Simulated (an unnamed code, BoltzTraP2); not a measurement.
# ScAgTe2 (invented, alpha-NaFeO2 type): band edges, effective masses and transport, part 4 of 4

How do electrons and holes move in ScAgTe2 (invented, alpha-NaFeO2 type)? Find the band edges, their curvature and the transport coefficients against doping.

unnamed code; DFT PBEsol, scalar-relativistic, plane waves, PAW.

So far, gap on the ground-state mesh (eV): step 2 (a first look on a coarse mesh) 0.474; step 3 (relaxing cell and atoms) 0.114; step 4 (relaxing cell and atoms, k-mesh 12×12×12, smearing width 0.01 eV) 0.108; step 9 (k-mesh 12×12×12, smearing width 0.01 eV, other band count) 0.108. Also hole density-of-states mass at 300 K (m_e): step 10 (transport from the interpolated bands) 0.381.

### 11. The same bands in BoltzTraP2

BoltzTraP2 reads the same dense bands, as an independent check.

This step: DFT PBEsol, scalar-relativistic, plane waves, PAW; rigid bands, constant relaxation time (BoltzTraP2 26.3.1).

On the command line:

```sh
> btp2 -vv -n 2 interpolate -m 3 -e -0.1 -E 0.1 boltztrap.boltztrap
> btp2 -vv -n 2 integrate interpolation.bt2 300:801:250
```

Numbers of over 12 decimals in the logs are rounded to 6 here.

The program printed:

```text
[... loader messages cut ...]
INFO    │ successfully loaded a VASP calculation
INFO    │ Fermi energy: 0.415766
INFO    │ Number of independent second-order linear response tensors: 2
INFO    │ Nvalence (before BANDANA) = 62.0
INFO    │ BANDANA output
INFO    │ 26 0.270851 0.349271 True
INFO    │ 27 0.286361 0.350477 True
INFO    │ 28 0.301367 0.386610 True
INFO    │ 29 0.325329 0.413784 True
INFO    │ 30 0.353779 0.413784 True
INFO    │ 31 0.417762 0.446400 True
INFO    │ 32 0.440232 0.468654 True
INFO    │ 33 0.443444 0.476410 True
INFO    │ 34 0.468074 0.517404 True
INFO    │ 35 0.492290 0.533419 True
INFO    │ 36 0.504064 0.586829 True
INFO    │ Nvalence (after BANDANA chops off low and high lying bands) = 10.0
INFO    │ there are 580 irreducible k points in the input
INFO    │ 1740 irreducible k points have been requested
INFO    │ 12 unique rotations
INFO    │ 20880 total k points in the sphere
INFO    │ 1856 irreducible k points have been generated
INFO    │ the interpolation took 0.633 s
INFO    │ about to save the results to <dir>
INFO    │ saving the results took 0.0906 s
INFO    │ successfully loaded a BT2 calculation
INFO    │ Fermi energy: 0.415766
INFO    │ sucessfully loaded interpolation.bt2
INFO    │ rebuilding the bands took 0.488 s
INFO    │ computing the DOS took 0.414 s
INFO    │ smoothing the DOS took 0.000467 s
INFO    │ Temperatures: [300. 550. 800.]
INFO    │ Fermi level from DFT: 0.415766
INFO    │ Refined Fermi level: 0.415735
INFO    │ Intrinsic chemical potential for each T: [0.41464028 0.41353737 0.41243662]
INFO    │ Chemical potentials: [0.29426512 0.29473961 0.2952141  0.29568859 0.29616308 0.29663758
INFO    │  ...
INFO    │ computing the FD moments took 0.137 s
INFO    │ trace output file: interpolation.trace
INFO    │ conductivity/seebeck output file: interpolation.condtens
INFO    │ Hall coefficient output file: interpolation.halltens
INFO    │ JSON output file: interpolation.btj
```

The job ended after 4.8 s (2 threads of Arm Neoverse V2, shared host; peak memory 1.2 GiB; 5.5 s of CPU time).

Resolved: 1.6 or more steps of the interpolation mesh to the thermal or Fermi wavevector, and some 400 points in the thermal shell; interpolated between the rows of .condtens and .halltens to the stated doping; y agrees with x. Transport, by row:

| T (K) | doping (cm^-3, + holes) | mu - E_VBM (eV) | S x (uV/K) | S z (uV/K) | sigma/tau x (1/(Ω m s)) | sigma/tau z (1/(Ω m s)) | kappa_e/tau x (W/(m K s)) | kappa_e/tau z (W/(m K s)) | R_H xyz, B along z (cm³/C) | resolved by the mesh |
| --- | --- | --- | --- | --- | --- | --- | --- | --- | --- | --- |
| 300 | -1.00e21 | 0.2661 | -85 | -52.2 | 2.71e19 | 2.91e19 | 2.00e14 | 1.88e14 | -0.0052 | yes |
| 300 | -3.00e20 | 0.1838 | -128.7 | -104.8 | 8.73e18 | 1.24e19 | 6.21e13 | 7.27e13 | -0.0189 | yes |
| 300 | -1.00e20 | 0.1345 | -192.6 | -175.6 | 3.11e18 | 4.78e18 | 2.17e13 | 2.59e13 | -0.0561 | no |
| 300 | -3.00e19 | 0.0948 | -262.7 | -266.4 | 9.91e17 | 1.54e18 | 1.17e13 | 9.17e12 | -0.145 | yes |
| 300 | -1.00e19 | 0.0649 | -210.5 | -326.3 | 4.21e17 | 5.64e17 | 1.61e13 | 6.84e12 | 0.174 | yes |
| 300 | -1.00e18 | 0.0311 | 139.8 | -197 | 3.84e17 | 2.33e17 | 1.69e13 | 1.07e13 | 2.18 | no |
| 300 | 1.00e18 | 0.0169 | 221.8 | -49.5 | 5.26e17 | 2.15e17 | 1.33e13 | 1.10e13 | 2.01 | no |
| 300 | 1.00e19 | -0.0281 | 193.2 | 159.3 | 1.94e18 | 4.70e17 | 1.24e13 | 6.42e12 | 0.626 | no |
| 300 | 3.00e19 | -0.0767 | 112.1 | 123.8 | 5.36e18 | 1.25e18 | 3.63e13 | 8.89e12 | 0.202 | no |
| 300 | 1.00e20 | -0.1633 | 80.5 | 72.4 | 1.62e19 | 3.78e18 | 1.02e14 | 2.73e13 | 0.0557 | no |
| 300 | 3.00e20 | -0.2975 | 43.7 | 68.5 | 3.95e19 | 1.08e19 | 3.06e14 | 1.03e14 | 0.017 | no |
| 300 | 1.00e21 | -0.4606 | 26.3 | 47.3 | 8.54e19 | 5.74e19 | 6.73e14 | 3.58e14 | 0.00573 | yes |
| 550 | -1.00e21 | 0.2468 | -140.1 | -93.3 | 2.68e19 | 2.55e19 | 3.23e14 | 2.55e14 | -0.00477 | yes |
| 550 | -3.00e20 | 0.1536 | -202.8 | -166.7 | 8.54e18 | 1.01e19 | 1.38e14 | 9.83e13 | -0.0154 | yes |
| 550 | -1.00e20 | 0.0896 | -204.2 | -232.7 | 3.38e18 | 3.89e18 | 1.37e14 | 5.77e13 | -1.22e-5 | yes |
| 550 | -3.00e19 | 0.0369 | -16.4 | -222.6 | 2.28e18 | 1.72e18 | 1.71e14 | 7.18e13 | 0.206 | yes |
| 550 | -1.00e19 | 0.011 | 95.9 | -145.8 | 2.56e18 | 1.32e18 | 1.54e14 | 8.44e13 | 0.287 | no |
| 550 | -1.00e18 | -0.005 | 138.8 | -75.9 | 2.98e18 | 1.24e18 | 1.37e14 | 8.73e13 | 0.281 | no |
| 550 | 1.00e18 | -0.0085 | 145.6 | -60.2 | 3.10e18 | 1.23e18 | 1.34e14 | 8.74e13 | 0.277 | no |
| 550 | 1.00e19 | -0.0245 | 165.4 | 10.4 | 3.75e18 | 1.25e18 | 1.20e14 | 8.44e13 | 0.244 | no |
| 550 | 3.00e19 | -0.0598 | 166.8 | 109.6 | 5.88e18 | 1.61e18 | 1.11e14 | 6.93e13 | 0.159 | no |
| 550 | 1.00e20 | -0.1477 | 121.1 | 137.1 | 1.54e19 | 3.89e18 | 1.89e14 | 7.52e13 | 0.0567 | no |
| 550 | 3.00e20 | -0.2784 | 77.1 | 131.5 | 3.82e19 | 1.22e19 | 5.07e14 | 2.08e14 | 0.0189 | yes |
| 550 | 1.00e21 | -0.4515 | 51.2 | 77.6 | 8.67e19 | 5.31e19 | 1.13e15 | 5.72e14 | 0.00609 | yes |
| 800 | -1.00e21 | 0.2185 | -171.3 | -125.9 | 2.58e19 | 2.18e19 | 4.49e14 | 2.89e14 | -0.00411 | yes |
| 800 | -3.00e20 | 0.1098 | -190.9 | -192.3 | 9.21e18 | 8.48e18 | 4.40e14 | 1.83e14 | -6.87e-4 | yes |
| 800 | -1.00e20 | 0.0356 | -46.2 | -177.4 | 5.99e18 | 4.14e18 | 5.66e14 | 2.41e14 | 0.0592 | yes |
| 800 | -3.00e19 | -0.0111 | 81.2 | -79.4 | 6.56e18 | 3.14e18 | 5.17e14 | 2.94e14 | 0.0965 | no |
| 800 | -1.00e19 | -0.0279 | 111.5 | -29.8 | 7.22e18 | 3.06e18 | 4.80e14 | 3.01e14 | 0.0968 | no |
| 800 | -1.00e18 | -0.0358 | 122.7 | -6 | 7.60e18 | 3.05e18 | 4.63e14 | 3.01e14 | 0.0952 | no |
| 800 | 1.00e18 | -0.0391 | 126.6 | 3.5 | 7.77e18 | 3.06e18 | 4.56e14 | 3.00e14 | 0.0943 | no |
| 800 | 1.00e19 | -0.0486 | 136.2 | 30.8 | 8.33e18 | 3.11e18 | 4.37e14 | 2.97e14 | 0.0906 | no |
| 800 | 3.00e19 | -0.0651 | 146.8 | 72.8 | 9.45e18 | 3.27e18 | 4.10e14 | 2.87e14 | 0.0827 | no |
| 800 | 1.00e20 | -0.1291 | 147.3 | 162.5 | 1.58e19 | 4.87e18 | 3.90e14 | 2.44e14 | 0.0507 | no |
| 800 | 3.00e20 | -0.2528 | 110 | 170.3 | 3.58e19 | 1.32e19 | 6.72e14 | 3.12e14 | 0.0198 | yes |
| 800 | 1.00e21 | -0.4361 | 72 | 103.6 | 8.41e19 | 4.98e19 | 1.50e15 | 7.73e14 | 0.00634 | yes |

Where its mesh resolves the carriers it lies within 3 µV/K of the own sums, in the mean over directions.

### 12. Results

| Item | Value |
| --- | --- |
| gap | 0.108 eV, indirect |
| valence-band maximum | T |
| conduction-band minimum | F |
| electron masses (mₑ) | 0.306, 1.12, 1.3 |
| electron valleys | 3 |
| hole masses along [100], from the top branch down (mₑ) | 0.194, 0.0817 |
| hole masses along [001], from the top branch down (mₑ) | 0.558, 0.558 |
| Seebeck coefficient at 300 K, n-type 1e19 cm⁻³ (x, y, z) | -207, -207, -327 µV/K |
| Seebeck coefficient at 300 K, p-type 1e19 cm⁻³ (x, y, z) | 189, 189, 161 µV/K |

**Reading.** ScAgTe2 (invented, alpha-NaFeO2 type) has an indirect gap of 0.11 eV at this level, from T to F. The conduction valley is strongly anisotropic: its heaviest mass is 4.2 times its lightest. The valence top is 2-fold degenerate, so holes have several branches whose masses depend on direction. At 1e20 cm⁻³ and 300 K the power factor over τ is larger for electrons, by a factor of 2.1; equal relaxation times are assumed, which favours heavy bands. At low doping and high temperature, carriers excited across this gap cut the Seebeck coefficient and raise the Lorenz number. BoltzTraP2 and the finer own interpolation differ by 2 µV/K in the median over 5 shared points, 2 at most. Semilocal functionals usually give gaps that are too small, and light masses that are too light along with them. Spin–orbit coupling is left out, which can shift and split bands of the heavier elements. The structure was built on a prototype and is not known to exist; its stability against other structures was not tested.

[Launcher and loader lines and one remark on files are left out of these logs.]

[Logs are printed without paths, hosts, clocks, repeated set-up lines and the standing remarks that a program may print on its own settings, such as how far it seeks lower states.]

[Hosts, paths, dates, database ids (printed as entryN), source tags and the programs' standing remarks are cut or masked in the printed files.]
